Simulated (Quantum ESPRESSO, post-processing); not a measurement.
# 1T-SnO2, 1 layer: a series in the share of short-range exact exchange, part 2 of 2

Aim: how the results for 1T-SnO2, 1 layer change with the share of short-range exact exchange.

Quantum ESPRESSO 7.5; plane-wave DFT, PBE, SG15 norm-conserving pseudopotentials.

So far. Step 2 (Relaxing cell and ions of the reference):  The last row is no step: it is a fresh SCF in the final cell with a new plane-wave basis, +2 meV from the row before.

### 3. Self-consistent run, 0

The self-consistent run of this member.

Level of this step: plane-wave DFT, PBE, SG15 norm-conserving pseudopotentials (Quantum ESPRESSO 7.5).

Contents of m0.scf.in:

```
&control
  prefix = 'm0.scf'
  outdir = './out'
  pseudo_dir = './pseudo'
  calculation = 'scf'
  tprnfor = .true.
/
&system
  ibrav = 0
  nat = 3
  ntyp = 2
  ecutwfc = 60
  ecutrho = 240
  occupations = 'fixed'
  nbnd = 16
/
&electrons
  conv_thr = 1e-08
  mixing_beta = 0.6
  electron_maxstep = 120
/
ATOMIC_SPECIES
  O   15.9990  O_ONCV_PBE-1.2.upf
  Sn  118.7100  Sn_ONCV_PBE-1.2.upf
CELL_PARAMETERS angstrom
  3.21381049600000 0.00000000000000 0.00000000000000
  -1.60690524800000 2.78324153200000 0.00000000000000
  0.00000000000000 0.00000000000000 16.78885438200000
ATOMIC_POSITIONS crystal
  O   0.666666666700 0.333333333300 0.439298387500
  Sn  0.000000000000 0.000000000000 0.500000000000
  O   0.333333333300 0.666666666700 0.560701612500
K_POINTS automatic
  9 9 1 0 0 0
```

Command:

```bash
> OMP_NUM_THREADS=1 mpirun -n 4 pw.x -nk 4 -in m0.scf.in > m0.scf.out
```

Log:

```text
[banner, memory and clock lines left out]
Program PWSCF v.7.5 starts
[citation notice left out]

[...]
Message from routine setup:
[...]
bravais-lattice index     =            0
     lattice parameter (alat)  =       6.0732  a.u.
     unit-cell volume          =    1013.4185 (a.u.)^3
     number of atoms/cell      =            3
     number of atomic types    =            2
     number of electrons       =        26.00
     number of Kohn-Sham states=           16
     kinetic-energy cutoff     =      60.0000  Ry
     charge density cutoff     =     240.0000  Ry
     scf convergence threshold =      1.0E-08
     mixing beta               =       0.6000
     number of iterations used =            8  plain     mixing
     Exchange-correlation= PBE
                           (   1   4   3   4   0   0   0)

[...]
PseudoPot. # 1 for O  read from file:
     ./pseudo/O_ONCV_PBE-1.2.upf
     Pseudo is Norm-conserving, Zval =  6.0
     Generated using ONCVPSP code by D. R. Hamann
     Using radial grid of  602 points,  4 beta functions with:
                l(1) =   0
                l(2) =   0
                l(3) =   1
                l(4) =   1

     PseudoPot. # 2 for Sn read from file:
     ./pseudo/Sn_ONCV_PBE-1.2.upf
     Pseudo is Norm-conserving, Zval = 14.0
     Generated using ONCVPSP code by D. R. Hamann
     Using radial grid of  602 points,  6 beta functions with:
                l(1) =   0
                l(2) =   0
                l(3) =   1
                l(4) =   1
                l(5) =   2
                l(6) =   2

     atomic species   valence    mass     pseudopotential
     O                 6.00    15.99900     O ( 1.00)
     Sn               14.00   118.71000     Sn( 1.00)

     12 Sym. Ops., with inversion, found

[...]
number of k points=    12
[...]
Dense  grid:    63367 G-vectors     FFT dimensions: (  30,  30, 160)

     Initial potential from superposition of free atoms

     starting charge      25.9115, renormalised to      26.0000

     negative rho (up, down):  5.645E-04 0.000E+00
     Starting wfcs are random

     per-process dynamical memory:    46.1 Mb

     Self-consistent Calculation

     iteration #  1     ecut=    60.00 Ry     beta= 0.60
     Davidson diagonalization with overlap
     ethr =  1.00E-02,  avg # of iterations = 12.7

     negative rho (up, down):  6.421E-05 0.000E+00

     total energy              =    -184.27853940 Ry
     estimated scf accuracy    <       0.66026149 Ry

     iteration #  2     ecut=    60.00 Ry     beta= 0.60
[...]
negative rho (up, down):  2.616E-05 0.000E+00

[...]
total energy              =    -184.48170140 Ry
     estimated scf accuracy    <       0.31982792 Ry

     iteration #  3     ecut=    60.00 Ry     beta= 0.60
[...]
negative rho (up, down):  1.554E-07 0.000E+00

[...]
total energy              =    -184.54008497 Ry
     estimated scf accuracy    <       0.00406165 Ry

     iteration #  4     ecut=    60.00 Ry     beta= 0.60
[...]
total energy              =    -184.54081754 Ry
     estimated scf accuracy    <       0.00092128 Ry

     iteration #  5     ecut=    60.00 Ry     beta= 0.60
[...]
total energy              =    -184.54096932 Ry
     estimated scf accuracy    <       0.00001504 Ry

     iteration #  6     ecut=    60.00 Ry     beta= 0.60
[...]
total energy              =    -184.54097625 Ry
     estimated scf accuracy    <       0.00000106 Ry

     iteration #  7     ecut=    60.00 Ry     beta= 0.60
[...]
total energy              =    -184.54097654 Ry
     estimated scf accuracy    <       0.00000004 Ry

     iteration #  8     ecut=    60.00 Ry     beta= 0.60
[...]
End of self-consistent calculation

          k = 0.0000 0.0000 0.0000 (  7957 PWs)   bands (ev):

   -23.8690 -23.7311 -23.7311 -23.4994 -23.4994 -21.7073 -19.9969  -7.4657
    -5.0218  -5.0218  -4.6071  -4.6071  -4.4230  -1.2383   1.9205   4.1999

          k = 0.0000 0.1283 0.0000 (  7981 PWs)   bands (ev):

   -23.8495 -23.7898 -23.7024 -23.5332 -23.5028 -21.6202 -19.8163  -7.7117
    -5.6263  -5.3341  -4.9053  -4.4703  -4.1784  -0.6542   2.3554   4.3943

[...]
highest occupied, lowest unoccupied level (ev):    -3.8978   -1.2383

!    total energy              =    -184.54097655 Ry
     estimated scf accuracy    <          4.1E-09 Ry

     The total energy is the sum of the following terms:
     one-electron contribution =    -990.72799216 Ry
     hartree contribution      =     499.77607829 Ry
     xc contribution           =     -28.87809575 Ry
     ewald contribution        =     335.28903307 Ry

     convergence has been achieved in   8 iterations

     Forces acting on atoms (cartesian axes, Ry/au):

     atom    1 type  1   force =     0.00000000    0.00000000    0.00423773
     atom    2 type  2   force =    -0.00000000    0.00000000    0.00000000
     atom    3 type  1   force =     0.00000000    0.00000000   -0.00423773

     Total force =     0.005993     Total SCF correction =     0.000080

[...]
```

The job ended after 4.9 s (4 MPI ranks of Intel Xeon 6975P-C (Granite Rapids), shared host; peak memory 0.38 GiB; 18 s of CPU time).

Numbers from this step:

| Property | Result |
| --- | --- |
| free energy | -2510.8079 eV |
| valence top, on the run's zero | -3.898 eV |
| conduction bottom, on the run's zero | -1.238 eV |
| gap by band count | 2.659 eV |

### 4. Potential by pp.x, 0

plot_num = 11 writes the bare and Hartree potential, from which vacuum levels or, in a crystal, the mean potential are read.

Contents of m0.pot.in:

```
&inputpp
  prefix = 'm0.scf'
  outdir = './out'
  filplot = 'm0.pot.dat'
  plot_num = 11
/
```

Command:

```bash
> OMP_NUM_THREADS=1 mpirun -n 4 pp.x -in m0.pot.in > m0.pot.out
```

Log:

```text
[banner, memory and clock lines left out]
Program POST-PROC v.7.5 starts

          URL

     ./out/m0.scf.save/

     IMPORTANT: XC functional enforced from input :
     Exchange-correlation= PBE
                           (   1   4   3   4   0   0   0)
     Any further DFT definition will be discarded
     Please, verify this is what you really want

     Calling punch_plot, plot_num =  11
     Writing data to file  m0.pot.dat
     Message from routine chdens:
     namelist plot not found or invalid, exiting
```

Run time: 1.2 s. Hardware: 4 MPI ranks; peak memory 0.09 GiB.

This step gave:

| Item | Value |
| --- | --- |
| potential in the middle of the vacuum, over the valence top | 8.403 eV |

Electrostatic potential energy of an electron; zero at the highest filled level of the SCF mesh. Potential energy, planar mean against z:

| z (Å) | potential energy, planar mean (eV) |
| --- | --- |
| 0.0 | 8.40 |
| 0.5 | 8.40 |
| 1.0 | 8.40 |
| 1.5 | 8.40 |
| 2.0 | 8.40 |
| 2.5 | 8.40 |
| 3.0 | 8.40 |
| 3.5 | 8.40 |
| 4.0 | 8.40 |
| 4.5 | 8.40 |
| 5.0 | 8.40 |
| 5.5 | 8.37 |
| 6.0 | 8.22 |
| 6.5 | 7.32 |
| 7.0 | 1.51 |
| 7.5 | -8.59 |
| 8.0 | -11.0 |
| 8.5 | -16.0 |
| 9.0 | -8.00 |
| 9.5 | -6.61 |
| 10.0 | 5.23 |
| 10.5 | 7.89 |
| 11.0 | 8.31 |
| 11.5 | 8.39 |
| 12.0 | 8.40 |
| 12.5 | 8.40 |
| 13.0 | 8.40 |
| 13.5 | 8.40 |
| 14.0 | 8.40 |
| 14.5 | 8.40 |
| 15.0 | 8.40 |
| 15.5 | 8.40 |
| 16.0 | 8.40 |
| 16.5 | 8.40 |

### 5. Self-consistent run, 0.1

Level of this step: plane-wave DFT, screened hybrid with 0.1 exact exchange, SG15 norm-conserving pseudopotentials (Quantum ESPRESSO 7.5). input_dft overrides the functional of the files.

m1.scf.in is the input of step 3 with these lines changed:

```diff
@@ -1,3 +1,3 @@
 &control
-  prefix = 'm0.scf'
+  prefix = 'm1.scf'
   outdir = './out'
@@ -15,2 +15,8 @@
   nbnd = 16
+  input_dft = 'hse'
+  exx_fraction = 0.1
+  nqx1 = 3
+  nqx2 = 3
+  nqx3 = 1
+  ecutfock = 60
 /
```

Command:

```bash
> OMP_NUM_THREADS=1 mpirun -n 4 pw.x -nk 4 -in m1.scf.in > m1.scf.out
```

Log:

```text
[banner, memory and clock lines left out]
Program PWSCF v.7.5 starts
[...]
Message from routine setup:
[...]
number of electrons       =        26.00
     number of Kohn-Sham states=           16
     kinetic-energy cutoff     =      60.0000  Ry
     charge density cutoff     =     240.0000  Ry
[...]
number of k points=    12
[...]
Dense  grid:    63367 G-vectors     FFT dimensions: (  30,  30, 160)
[...]
negative rho (up, down):  5.645E-04 0.000E+00
     Starting wfcs are random
[...]
negative rho (up, down):  6.421E-05 0.000E+00
[...]
estimated scf accuracy    <       0.66026149 Ry
[...]
negative rho (up, down):  2.616E-05 0.000E+00
[...]
estimated scf accuracy    <       0.31982792 Ry
[...]
negative rho (up, down):  1.554E-07 0.000E+00
[...]
estimated scf accuracy    <       0.00406165 Ry
[...]
estimated scf accuracy    <       0.00092128 Ry
[...]
estimated scf accuracy    <       0.00001504 Ry
[...]
estimated scf accuracy    <       0.00000106 Ry
[...]
estimated scf accuracy    <       0.00000004 Ry
[...]
highest occupied, lowest unoccupied level (ev):    -3.8978   -1.2383
!    total energy              =    -184.54097655 Ry
     estimated scf accuracy    <          4.1E-09 Ry
     convergence has been achieved in   8 iterations
[...]
estimated scf accuracy    <       0.00038025 Ry
[...]
estimated scf accuracy    <       0.00006520 Ry
[...]
estimated scf accuracy    <       0.00000863 Ry
[...]
estimated scf accuracy    <       0.00000024 Ry
[...]
estimated scf accuracy    <       0.00000002 Ry
[...]
highest occupied, lowest unoccupied level (ev):    -4.3898   -1.1762
!    total energy              =    -184.27077064 Ry
     estimated scf accuracy    <          4.7E-10 Ry
     convergence has been achieved in   6 iterations
[...]
estimated scf accuracy    <       0.00000033 Ry
[...]
estimated scf accuracy    <       0.00000004 Ry
[...]
highest occupied, lowest unoccupied level (ev):    -4.3916   -1.1693
!    total energy              =    -184.27080948 Ry
     estimated scf accuracy    <          8.8E-09 Ry
     convergence has been achieved in   3 iterations
[...]
estimated scf accuracy    <       0.00000002 Ry
[...]
highest occupied, lowest unoccupied level (ev):    -4.3916   -1.1689
!    total energy              =    -184.27080957 Ry
     estimated scf accuracy    <          9.1E-09 Ry
     convergence has been achieved in   2 iterations
[...]
!!   total energy              =    -184.27080957 Ry
[...]
Total force =     0.023046     Total SCF correction =     0.000120
[...]
```

It took 25 s on 4 MPI ranks; peak memory 2.5 GiB; 99 s of CPU time.

Read from the output:

```
free energy                          : -2507.1321 eV
valence top, on the run's zero       : -4.392 eV
conduction bottom, on the run's zero : -1.169 eV
gap by band count                    : 3.223 eV
```

### 6. Ground state, 0.3

Level of this step: plane-wave DFT, screened hybrid with 0.3 exact exchange, SG15 norm-conserving pseudopotentials (Quantum ESPRESSO 7.5). input_dft overrides the functional of the files.

m5.scf.in is the input of step 5 with these lines changed:

```diff
@@ -1,3 +1,3 @@
 &control
-  prefix = 'm1.scf'
+  prefix = 'm5.scf'
   outdir = './out'
@@ -16,3 +16,3 @@
   input_dft = 'hse'
-  exx_fraction = 0.1
+  exx_fraction = 0.3
   nqx1 = 3
```

Command:

```bash
> OMP_NUM_THREADS=1 mpirun -n 4 pw.x -nk 4 -in m5.scf.in > m5.scf.out
```

Log:

```text
[banner, memory and clock lines left out]
Program PWSCF v.7.5 starts
[...]
Message from routine setup:
[...]
number of electrons       =        26.00
     number of Kohn-Sham states=           16
     kinetic-energy cutoff     =      60.0000  Ry
     charge density cutoff     =     240.0000  Ry
[...]
number of k points=    12
[...]
Dense  grid:    63367 G-vectors     FFT dimensions: (  30,  30, 160)
[...]
negative rho (up, down):  5.645E-04 0.000E+00
     Starting wfcs are random
[...]
negative rho (up, down):  6.421E-05 0.000E+00
[...]
estimated scf accuracy    <       0.66026149 Ry
[...]
negative rho (up, down):  2.616E-05 0.000E+00
[...]
estimated scf accuracy    <       0.31982792 Ry
[...]
negative rho (up, down):  1.554E-07 0.000E+00
[...]
estimated scf accuracy    <       0.00406165 Ry
[...]
estimated scf accuracy    <       0.00092128 Ry
[...]
estimated scf accuracy    <       0.00001504 Ry
[...]
estimated scf accuracy    <       0.00000106 Ry
[...]
estimated scf accuracy    <       0.00000004 Ry
[...]
highest occupied, lowest unoccupied level (ev):    -3.8978   -1.2383
!    total energy              =    -184.54097655 Ry
     estimated scf accuracy    <          4.1E-09 Ry
     convergence has been achieved in   8 iterations
[...]
estimated scf accuracy    <       0.00286622 Ry
[...]
estimated scf accuracy    <       0.00033583 Ry
[...]
estimated scf accuracy    <       0.00004815 Ry
[...]
estimated scf accuracy    <       0.00000129 Ry
[...]
estimated scf accuracy    <       0.00000006 Ry
[...]
highest occupied, lowest unoccupied level (ev):    -5.3769   -1.0503
!    total energy              =    -183.73610349 Ry
     estimated scf accuracy    <          1.6E-09 Ry
     convergence has been achieved in   6 iterations
[...]
estimated scf accuracy    <       0.00001808 Ry
[...]
estimated scf accuracy    <       0.00000154 Ry
[...]
estimated scf accuracy    <       0.00000025 Ry
[...]
highest occupied, lowest unoccupied level (ev):    -5.3889   -0.9949
!    total energy              =    -183.73699707 Ry
     estimated scf accuracy    <          9.3E-09 Ry
     convergence has been achieved in   4 iterations
[...]
estimated scf accuracy    <       0.00000026 Ry
[...]
estimated scf accuracy    <       0.00000002 Ry
[...]
highest occupied, lowest unoccupied level (ev):    -5.3900   -0.9876
!    total energy              =    -183.73701064 Ry
     estimated scf accuracy    <          4.3E-10 Ry
     convergence has been achieved in   3 iterations
[...]
highest occupied, lowest unoccupied level (ev):    -5.3904   -0.9868
!    total energy              =    -183.73701099 Ry
     estimated scf accuracy    <          8.8E-09 Ry
     convergence has been achieved in   1 iterations
[...]
highest occupied, lowest unoccupied level (ev):    -5.3903   -0.9864
!    total energy              =    -183.73701100 Ry
     estimated scf accuracy    <          1.9E-09 Ry
     convergence has been achieved in   1 iterations
[...]
!!   total energy              =    -183.73701100 Ry
[...]
Total force =     0.056266     Total SCF correction =     0.000049
[...]
```

The job ended after 37 s (4 MPI ranks; peak memory 2.5 GiB).

Read from the output:

* free energy: -2499.8694 eV
* valence top, on the run's zero: -5.390 eV
* conduction bottom, on the run's zero: -0.9864 eV
* gap by band count: 4.404 eV

### 7. Self-consistent run, 0.4

Level of this step: plane-wave DFT, screened hybrid with 0.4 exact exchange, SG15 norm-conserving pseudopotentials (Quantum ESPRESSO 7.5). input_dft overrides the functional of the files.

m6.scf.in is the input of step 6 with these lines changed:

```diff
@@ -1,3 +1,3 @@
 &control
-  prefix = 'm5.scf'
+  prefix = 'm6.scf'
   outdir = './out'
@@ -16,3 +16,3 @@
   input_dft = 'hse'
-  exx_fraction = 0.3
+  exx_fraction = 0.4
   nqx1 = 3
```

Command:

```bash
> OMP_NUM_THREADS=1 mpirun -n 4 pw.x -nk 4 -in m6.scf.in > m6.scf.out
```

Log:

```text
[banner, memory and clock lines left out]
Program PWSCF v.7.5 starts
[...]
Message from routine setup:
[...]
number of electrons       =        26.00
     number of Kohn-Sham states=           16
     kinetic-energy cutoff     =      60.0000  Ry
     charge density cutoff     =     240.0000  Ry
[...]
number of k points=    12
[...]
Dense  grid:    63367 G-vectors     FFT dimensions: (  30,  30, 160)
[...]
negative rho (up, down):  5.645E-04 0.000E+00
     Starting wfcs are random
[...]
negative rho (up, down):  6.421E-05 0.000E+00
[...]
estimated scf accuracy    <       0.66026149 Ry
[...]
negative rho (up, down):  2.616E-05 0.000E+00
[...]
estimated scf accuracy    <       0.31982792 Ry
[...]
negative rho (up, down):  1.554E-07 0.000E+00
[...]
estimated scf accuracy    <       0.00406165 Ry
[...]
estimated scf accuracy    <       0.00092128 Ry
[...]
estimated scf accuracy    <       0.00001504 Ry
[...]
estimated scf accuracy    <       0.00000106 Ry
[...]
estimated scf accuracy    <       0.00000004 Ry
[...]
highest occupied, lowest unoccupied level (ev):    -3.8978   -1.2383
!    total energy              =    -184.54097655 Ry
     estimated scf accuracy    <          4.1E-09 Ry
     convergence has been achieved in   8 iterations
[...]
estimated scf accuracy    <       0.00470723 Ry
[...]
estimated scf accuracy    <       0.00046899 Ry
[...]
estimated scf accuracy    <       0.00006673 Ry
[...]
estimated scf accuracy    <       0.00000183 Ry
[...]
estimated scf accuracy    <       0.00000006 Ry
[...]
highest occupied, lowest unoccupied level (ev):    -5.8693   -0.9870
!    total energy              =    -183.47119772 Ry
     estimated scf accuracy    <          2.6E-09 Ry
     convergence has been achieved in   6 iterations
[...]
estimated scf accuracy    <       0.00004829 Ry
[...]
estimated scf accuracy    <       0.00000375 Ry
[...]
estimated scf accuracy    <       0.00000051 Ry
[...]
estimated scf accuracy    <       0.00000002 Ry
[...]
highest occupied, lowest unoccupied level (ev):    -5.8904   -0.8939
!    total energy              =    -183.47316282 Ry
     estimated scf accuracy    <          5.8E-10 Ry
     convergence has been achieved in   5 iterations
[...]
estimated scf accuracy    <       0.00000106 Ry
[...]
estimated scf accuracy    <       0.00000009 Ry
[...]
highest occupied, lowest unoccupied level (ev):    -5.8928   -0.8790
!    total energy              =    -183.47320840 Ry
     estimated scf accuracy    <          2.2E-09 Ry
     convergence has been achieved in   3 iterations
[...]
estimated scf accuracy    <       0.00000004 Ry
[...]
highest occupied, lowest unoccupied level (ev):    -5.8935   -0.8766
!    total energy              =    -183.47321015 Ry
     estimated scf accuracy    <          4.0E-09 Ry
     convergence has been achieved in   2 iterations
[...]
highest occupied, lowest unoccupied level (ev):    -5.8935   -0.8762
!    total energy              =    -183.47321025 Ry
     estimated scf accuracy    <          3.3E-09 Ry
     convergence has been achieved in   1 iterations
[...]
!!   total energy              =    -183.47321025 Ry
[...]
Total force =     0.072457     Total SCF correction =     0.000025
[...]
```

It took 36 s on 4 MPI ranks; peak memory 2.5 GiB.

This step gave:

| Item | Value |
| --- | --- |
| free energy | -2496.2802 eV |
| valence top, on the run's zero | -5.893 eV |
| conduction bottom, on the run's zero | -0.8762 eV |
| gap by band count | 5.017 eV |

### 8. The series side by side

The series in one table:

| the share of short-range exact exchange (0.25 is HSE06, 0 is PBE) | gap on the mesh (eV) | vacuum level over the valence top (eV) |
| --- | --- | --- |
| 0 | 2.659 | 8.403 |
| 0.1 | 3.223 | 8.894 |
| 0.15 | 3.511 | 9.141 |
| 0.2 | 3.805 | 9.388 |
| 0.25 | 4.102 | 9.637 |
| 0.3 | 4.404 | 9.887 |
| 0.4 | 5.017 | 10.39 |

### 9. By hand

A line through all members has gap = 2.638 + 5.897 α eV and misses single members by up to 0.022 eV; a gap of 3.16 eV, 0.5 above the first member's, would need α = (3.16 − 2.638)/5.897 = 0.09.

### 10. Results

* gap at a share of 0.25 (HSE06): 4.10 eV
* gap on the mesh, at 0 and at 0.4: 2.66, 5.02 eV
* vacuum level over the valence top, at 0 and at 0.4: 8.40, 10.39 eV

What this shows: The series holds 7 members; gap at a share of 0.25 (HSE06): 4.10 eV. From 0 to 0.4 the gap on the mesh rises from 2.66 to 5.02 eV. From 0 to 0.4 the vacuum level over the valence top rises from 8.40 to 10.39 eV. The valence top sinks by 4.96 eV and the gap opens by 5.90 eV per unit share, so the valence top carries 84 % of the opening. Gaps are those of the mesh; no spin-orbit coupling; the q mesh was not tested; the geometry stays that of PBE.

[Logs are printed without paths, hosts, clocks, repeated set-up lines and the standing remarks that a program may print on its own settings, such as how far it seeks lower states.]

[Hosts, paths, dates, database ids (printed as entryN), source tags and the programs' standing remarks are cut or masked in the printed files.]

[Maps of the electrostatic potential energy from the unnamed code leave out the sawtooth potential of an applied field or a dipole correction, so their vacuum need not be flat; planar profiles and work functions include it.]
